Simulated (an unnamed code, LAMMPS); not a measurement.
# Liquid K2CO3 at 1100 K (96 atoms): from LDA to hybrid functionals, part 4 of 4

Wanted: a ladder of functionals for liquid K2CO3 at 1100 K (96 atoms) at one geometry.

unnamed code; Kohn-Sham DFT, PBE, PAW (set soft_2), plane waves.

The cell: 16 C, 48 O and 32 K. The starting topology of bonds comes from the classical model. Sampling is at Γ alone, for a cell whose shortest periodic width is 12 Å.

So far. Step 10 (Functional B3LYP): Forces differ from the reference by 316 meV/Å r.m.s., 14 % of their size; the pressure by -1.3 GPa and the gap by +1.8 eV. Step 11 (Functional PBE0, support functions): Forces differ from the reference by 424 meV/Å r.m.s., 19 % of their size; the pressure by -2.2 GPa and the gap by +2.2 eV. The two runs also began from different starting densities, which bears on cycles and time. Against plane waves with the same functional the forces differ by 6.2 meV/Å r.m.s.

## (12) Cost against change

Differences are against the plane-wave reference (Kohn-Sham DFT, PBE, PAW (set soft_2), plane waves), whose r.m.s. force component is 2.28 eV/Å. Times are for 1 × NVIDIA H100 80GB HBM3 with 6 threads of AMD EPYC 7R13 (Zen 3), shared host. The reference's time includes grids, which some other runs skip.

| run | Δ force, r.m.s. (meV/Å) | share of r.m.s. force (%) | Δ pressure (GPa) | Δ gap (eV) | cycles | time | host memory (GiB) | planned on the GPU (GiB) |
| --- | --- | --- | --- | --- | --- | --- | --- | --- |
| reference | - | - | - | - | 10 | 3.1 s | 1.3 | 5 |
| functional HSE06 | 417 | 18.3 | -2.15 | 1.43 | 18 | 52 s | 4.7 | 5.6 |
| functional r2SCAN (500 eV) | 228 | 9.98 | -1.99 | 0.568 | 11 | 7 s | 1.6 | 5.8 |
| functional LDA | 318 | 14.0 | -4.11 | -0.106 | 11 | 4.6 s | 1.2 | 5 |
| functional HSE06, support functions | 422 | 18.5 | -2.17 | 1.44 | 17 | 25 s | 2.2 | 11 |
| functional PBE0 | 419 | 18.4 | -2.19 | 2.20 | 19 | 52 s | 4.7 | 5.6 |
| functional PBEsol | 116 | 5.08 | -1.60 | 0.0697 | 11 | 3.2 s | 1.2 | 5 |
| functional B3LYP | 316 | 13.9 | -1.28 | 1.80 | 19 | 49 s | 4.7 | 5.6 |
| functional PBE0, support functions | 424 | 18.6 | -2.21 | 2.20 | 16 | 60 s | 2.3 | 16 |

## (13) The reference in detail

With the settings judged, the reference run is read for its physics.

Length of the force by element:

| element | coordination | atoms | mean length of the force (eV/Å) | spread | least | most |
| --- | --- | --- | --- | --- | --- | --- |
| C | all | 16 | 4.57 | 2.49 | 1.33 | 9.40 |
| K | all | 32 | 0.573 | 0.295 | 0.176 | 1.51 |
| O | all | 48 | 3.68 | 2.88 | 1.08 | 13.7 |

Löwdin charges by element (they lack the spilled electrons, 0.056 e an atom on average):

| element | coordination | atoms | mean charge (e) | spread | least | most |
| --- | --- | --- | --- | --- | --- | --- |
| C | all | 16 | 0.651 | 0.0245 | 0.608 | 0.692 |
| K | all | 32 | 0.844 | 0.012 | 0.813 | 0.868 |
| O | all | 48 | -0.667 | 0.0416 | -0.758 | -0.577 |

States in the cell by windows of 1 eV, zero at the Fermi level; the larger projections on atomic orbitals stand beside the total:

| from (eV) | to (eV) | total | O p | K s | C p | O s |
| --- | --- | --- | --- | --- | --- | --- |
| -10 | -9 | 0.0 | 0.0 | 0.0 | 0.0 | 0.0 |
| -9 | -8 | 29.2 | 16.2 | 0.9 | 0.2 | 8.5 |
| -8 | -7 | 31.0 | 18.9 | 0.4 | 7.4 | 3.4 |
| -7 | -6 | 65.8 | 42.1 | 0.6 | 13.9 | 7.6 |
| -6 | -5 | 1.9 | 1.3 | 0.0 | 0.2 | 0.3 |
| -5 | -4 | 0.0 | 0.0 | 0.0 | 0.0 | 0.0 |
| -4 | -3 | 39.5 | 37.5 | 0.9 | 0.1 | 0.1 |
| -3 | -2 | 81.9 | 78.8 | 1.0 | 0.2 | 0.1 |
| -2 | -1 | 24.6 | 23.9 | 0.1 | 0.0 | 0.0 |
| -1 | 0 | 13.6 | 13.3 | 0.1 | 0.0 | 0.0 |
| 0 | 1 | 0.4 | 0.4 | 0.0 | 0.0 | 0.0 |
| 1 | 2 | 3.8 | 0.2 | 3.0 | 0.0 | 0.2 |
| 2 | 3 | 12.1 | 0.9 | 7.9 | 0.7 | 0.6 |
| 3 | 4 | 31.7 | 4.4 | 12.7 | 4.4 | 0.8 |
| 4 | 5 | 48.5 | 5.2 | 10.8 | 5.3 | 0.7 |

The curve was stored every 0.10 eV, coarse against its broadening of 0.08 eV, so these counts are rough.

With fixed occupations the program's Fermi level is the highest filled level; weight inside the gap is the broadening of levels at its edges.

Between -26 and -10 eV lie 288 more states.

The stored curve holds about 576 of the 640 electrons; the rest, give or take the few that broadening carries across the Fermi level, lie in deeper levels below its range.

The levels nearest the highest filled one (over half full), pooled over k-points and spins:

| level less the highest filled one (eV) | occupation |
| --- | --- |
| -0.836 | 2 |
| -0.762 | 2 |
| -0.723 | 2 |
| -0.583 | 2 |
| -0.152 | 2 |
| 0 | 2 |
| 1.31 | 0 |
| 1.97 | 0 |
| 2.19 | 0 |
| 2.54 | 0 |
| 2.66 | 0 |
| 2.84 | 0 |

Electrostatic potential energy in the ac plane at fractional y = 0.543, with atoms of C and O and K within 0.2 Å of it. With pseudopotentials it is smooth inside the atoms' cores, unlike the true potential.

Values in eV, 13 rows by 16 columns, each cell a mean:
```
  3   4   6   4  -5  -8   3   7   6   7   7   7   7   7   6   5
  6   6  -5   1   2   3   5   5   4   4   6 -11 -30  -1   6   6
  8   7  -9 -36 -12   6   6   3  -3  -3   5   2 -21 -36  -2   8
  8   8   3 -10  -5   5   6   4   1   1   6   7   3  -5   1   8
  7   6   7   6   5   2   4   6   6   7   8   8   7   6   7   7
  7   6   6   6   2  -4   2   2  -2  -7   1   7   1 -13  -3   5
  1  -1 -18  -2   6   5   6 -14 -30 -37 -14   7   2 -13  -3   6
-33 -21 -29  -6   7   8   8   8   6  -2 -23   5   7   5   6   5
  4   4   3   5   7   7   7   7   7   7   7   8   8   7   7   8
  4 -17 -22   0   6   7   7   7   6   5   6   7   6   7   7   7
  3 -25 -31  -2   6  -4 -26   0   4   6   7   5 -31 -16   0  -3
  6   2   1   4   6   2 -11  -5  -8   6   8   8  -3  -3  -3  -8
  6   5   5   4   0  -1   5  -3 -35  -1   8   7   7   7   7   7
```
Columns run along a (12.4 Å; values clipped at the 3rd and 97th percentile), rows up along c (12.4 Å). Atoms in or near the plane, at fractional coordinates: C at (0.59, 0.50), C at (0.15, 0.44), O at (0.04, 0.42), O at (0.79, 0.17), C at (0.22, 0.79), C at (0.83, 0.79), O at (0.76, 0.86), O at (0.39, 0.16), O at (0.52, 0.04), K at (0.12, 0.21).

Valence density in the ac plane at fractional y = 0.543, with atoms of C and O and K within 0.2 Å of it. It is the smooth field of the valence electrons, not physical close to the nuclei.

Values in e/Å³, 13 rows by 16 columns, each cell a mean:
```
0.1 0.1 0.1 0.1 0.5 0.7 0.1 0.1 0.3 0.1 0.0 0.1 0.2 0.1 0.0 0.0
0.0 0.4 1.2 0.5 0.1 0.1 0.0 0.0 0.0 0.0 0.1 1.9 4.1 0.6 0.1 0.0
0.0 0.2 1.1 1.6 1.0 0.2 0.0 0.0 0.3 0.3 0.1 0.6 1.8 1.7 0.7 0.1
0.0 0.0 0.2 0.7 1.0 0.4 0.0 0.0 0.1 0.1 0.0 0.0 0.2 0.8 0.8 0.1
0.0 0.0 0.0 0.0 0.1 0.2 0.1 0.0 0.0 0.1 0.1 0.0 0.0 0.1 0.1 0.0
0.0 0.0 0.1 0.1 0.2 0.5 0.2 0.6 0.8 0.8 0.7 0.2 0.2 1.1 0.5 0.0
0.7 0.6 0.8 0.5 0.1 0.1 0.1 2.2 3.5 1.8 1.3 0.2 0.2 1.0 0.4 0.1
4.5 2.2 1.3 0.8 0.2 0.0 0.0 0.2 0.3 0.9 2.7 0.6 0.0 0.0 0.0 0.4
0.5 0.3 0.2 0.1 0.0 0.0 0.0 0.0 0.0 0.1 0.2 0.1 0.0 0.0 0.0 0.1
0.1 1.4 1.9 0.2 0.0 0.1 0.2 0.1 0.0 0.0 0.0 0.1 0.3 0.2 0.0 0.0
0.3 2.1 2.7 0.4 0.1 1.1 3.6 0.6 0.1 0.0 0.0 0.5 4.3 2.1 0.7 1.1
0.2 0.1 0.2 0.0 0.0 0.6 1.9 0.9 1.2 0.3 0.0 0.2 1.0 0.7 0.9 1.6
0.0 0.0 0.0 0.0 0.2 0.3 0.1 1.0 4.8 1.0 0.0 0.0 0.0 0.0 0.1 0.1
```
Columns run along a (12.4 Å), rows up along c (12.4 Å). Atoms in or near the plane, at fractional coordinates: C at (0.59, 0.50), C at (0.15, 0.44), O at (0.04, 0.42), O at (0.79, 0.17), C at (0.22, 0.79), C at (0.83, 0.79), O at (0.76, 0.86), O at (0.39, 0.16), O at (0.52, 0.04), K at (0.12, 0.21).

Mean Löwdin charges: C +0.65, K +0.84, O -0.67 e (they miss 0.84 % of the electrons, so they add up to more than the cell's charge). The largest share in the top eV of filled states is O p (99 % of the projected weight), and in the lowest eV of empty states K s (84 % of the projected weight).

## (14) Local order

Bonds and neighbours are counted at the geometry of the runs.

Density 1.93 g/cm³, 19.84 Å³ an atom.

Pair distribution functions g(r), in bins of 0.2 Å:

| r (Å) | total | O-O | O-K | O-C | K-K | K-C | C-C |
| --- | --- | --- | --- | --- | --- | --- | --- |
| 1.10 | 0.48 | 0.00 | 0.00 | 2.86 | 0.00 | 0.00 | 0.00 |
| 1.30 | 4.31 | 0.00 | 0.00 | 25.85 | 0.00 | 0.00 | 0.00 |
| 1.50 | 0.08 | 0.00 | 0.00 | 0.45 | 0.00 | 0.00 | 0.00 |
| 1.70 | 0.00 | 0.00 | 0.00 | 0.00 | 0.00 | 0.00 | 0.00 |
| 1.90 | 0.00 | 0.00 | 0.00 | 0.00 | 0.00 | 0.00 | 0.00 |
| 2.10 | 0.90 | 3.60 | 0.00 | 0.00 | 0.00 | 0.00 | 0.00 |
| 2.30 | 0.70 | 2.83 | 0.00 | 0.00 | 0.00 | 0.00 | 0.00 |
| 2.50 | 0.44 | 0.11 | 1.24 | 0.00 | 0.00 | 0.00 | 0.00 |
| 2.70 | 1.11 | 0.09 | 3.15 | 0.00 | 0.19 | 0.20 | 0.00 |
| 2.90 | 1.27 | 0.00 | 3.17 | 0.00 | 0.17 | 1.76 | 0.00 |
| 3.10 | 1.02 | 0.20 | 1.94 | 0.00 | 0.63 | 2.31 | 0.00 |
| 3.30 | 0.99 | 0.12 | 1.23 | 0.19 | 1.23 | 3.40 | 0.00 |
| 3.50 | 0.95 | 0.75 | 1.12 | 0.08 | 1.31 | 2.06 | 0.00 |
| 3.70 | 0.97 | 1.10 | 0.65 | 0.29 | 1.60 | 2.28 | 0.00 |
| 3.90 | 1.03 | 0.99 | 0.71 | 0.64 | 1.47 | 2.35 | 0.37 |
| 4.10 | 0.89 | 0.98 | 0.67 | 0.65 | 1.12 | 1.60 | 0.37 |
| 4.30 | 1.08 | 0.81 | 1.33 | 1.33 | 1.20 | 0.56 | 0.62 |
| 4.50 | 1.04 | 1.00 | 0.97 | 1.52 | 1.10 | 0.58 | 0.88 |
| 4.70 | 1.21 | 1.31 | 1.16 | 1.87 | 0.88 | 0.14 | 2.38 |
| 4.90 | 0.96 | 1.19 | 0.70 | 1.52 | 0.87 | 0.37 | 1.48 |
| 5.10 | 0.95 | 1.17 | 0.68 | 1.52 | 0.96 | 0.34 | 1.14 |
| 5.30 | 0.94 | 1.33 | 0.76 | 1.09 | 0.89 | 0.16 | 2.10 |
| 5.50 | 1.02 | 1.56 | 0.64 | 1.07 | 1.17 | 0.39 | 2.33 |
| 5.70 | 1.14 | 1.50 | 0.88 | 1.46 | 1.00 | 0.50 | 2.38 |
| 5.90 | 0.91 | 1.12 | 0.72 | 0.97 | 1.23 | 0.59 | 0.86 |
| 6.10 | 1.01 | 0.80 | 1.02 | 1.22 | 1.11 | 1.06 | 0.80 |

Bonds by pair of elements; cutoffs follow the first minimum of g(r), held within bounds set by covalent radii, and pairs that aren't listed don't count as bonded:

| pair A-B | cutoff (Å) | bonds | mean length (Å) | spread (Å) | shortest (Å) | B about A | A about B |
| --- | --- | --- | --- | --- | --- | --- | --- |
| O-K | 3.38 | 181 | 2.92 | 0.233 | 2.46 | 3.77 | 5.66 |
| O-C | 1.73 | 48 | 1.28 | 0.055 | 1.15 | 1 | 3 |

The cutoff for O-K falls short of the minimum of g(r), so counts run low and odd coordinations can be artefacts.

How many atoms have how many bonded neighbours:

| element | mean | 2 | 3 | 4 | 5 | 6 | 7 | 8 |
| --- | --- | --- | --- | --- | --- | --- | --- | --- |
| C | 3 | 0 | 16 | 0 | 0 | 0 | 0 | 0 |
| K | 5.66 | 1 | 3 | 3 | 5 | 10 | 7 | 3 |
| O | 4.77 | 0 | 2 | 18 | 18 | 9 | 1 | 0 |

First main peaks of g(r), for some of the pairs, lie near 2.2 Å (O-O), 2.8 Å (O-K), 1.3 Å (O-C), 3.8 Å (K-K) and 3.3 Å (K-C).

Local excerpt of 9 atoms (numbers count through the whole input) about O44, which bears the longest force; x, y, z are measured from there.

| atom | x | y | z | distance (Å) | bonds | Löwdin charge (e) | Fx | Fy | Fz (eV/Å) |
| --- | --- | --- | --- | --- | --- | --- | --- | --- | --- |
| O44 | 0.00 | 0.00 | 0.00 | 0.00 | 6 | -0.61 | 9.96 | 8.12 | -4.76 |
| C41 | -0.83 | -0.63 | 0.48 | 1.15 | 3 | 0.65 | -6.88 | -5.68 | 1.77 |
| O43 | -0.94 | -1.84 | 0.09 | 2.07 | 4 | -0.67 | -0.78 | -2.49 | 0.78 |
| O42 | -1.68 | -0.09 | 1.27 | 2.11 | 6 | -0.71 | -1.70 | 1.07 | 2.27 |
| K81 | 0.65 | -1.59 | -2.05 | 2.67 | 5 | 0.83 | -0.50 | -0.46 | -0.03 |
| K83 | 1.18 | 1.68 | -2.00 | 2.87 | 5 | 0.84 | 0.29 | 0.25 | -0.11 |
| K69 | -0.48 | 2.63 | 1.14 | 2.91 | 7 | 0.83 | 0.26 | -0.11 | 0.25 |
| K89 | 0.38 | -1.46 | 2.81 | 3.19 | 7 | 0.86 | 0.40 | -0.40 | 0.39 |
| K72 | -2.63 | 1.14 | -1.60 | 3.29 | 7 | 0.84 | -0.27 | -0.07 | 0.64 |

The column of bonds counts only the pairs O-K within 3.38 Å, O-C within 1.73 Å; other neighbours, such as metal atoms beside each other in a compound, aren't counted, and periodic images can show an atom twice.

## (15) Outcome

```
free energy per atom                             : -838.4331 eV/atom
pressure                                         : 3.431 GPa
r.m.s. force component                           : 2.28 eV/Å
gap (highest filled to lowest empty level) : 1.312 eV
wall time of the 9 DFT runs                      : 4.3 min
```

In order of size, the gap is 1.21 eV (LDA), 1.31 eV (PBE), 1.38 eV (PBEsol), 1.88 eV (r2SCAN), 2.75 eV (HSE06), 3.11 eV (B3LYP) and 3.51 eV (PBE0). Among the changes of functional, dispersion, potentials or spin set against this reference that can be judged, functional PBE0 moves the forces most, by 419 meV/Å r.m.s. (18 %). Left aside here: functional HSE06, support functions (422 meV/Å) and functional PBE0, support functions (424 meV/Å). The gap changes by +1.43 eV with HSE06.

Between filled and empty levels lie 1.31 eV (at Γ alone); a semilocal functional tends to put such gaps too low. In a disordered cell it changes from sample to sample and from frame to frame.

What to keep in mind: The force components of 2.3 eV/Å r.m.s. come partly from thermal motion and partly from the difference between the classical potential and DFT. The pressure of 3.4 GPa is that of one thermal frame, in which the classical model's bond lengths enter as well as the volume, without the kinetic term.

[Logs are printed without paths, hosts, clocks, repeated set-up lines and the standing remarks that a program may print on its own settings, such as how far it seeks lower states.]

[Hosts, paths, dates, database ids (printed as entryN), source tags and the programs' standing remarks are cut or masked in the printed files.]
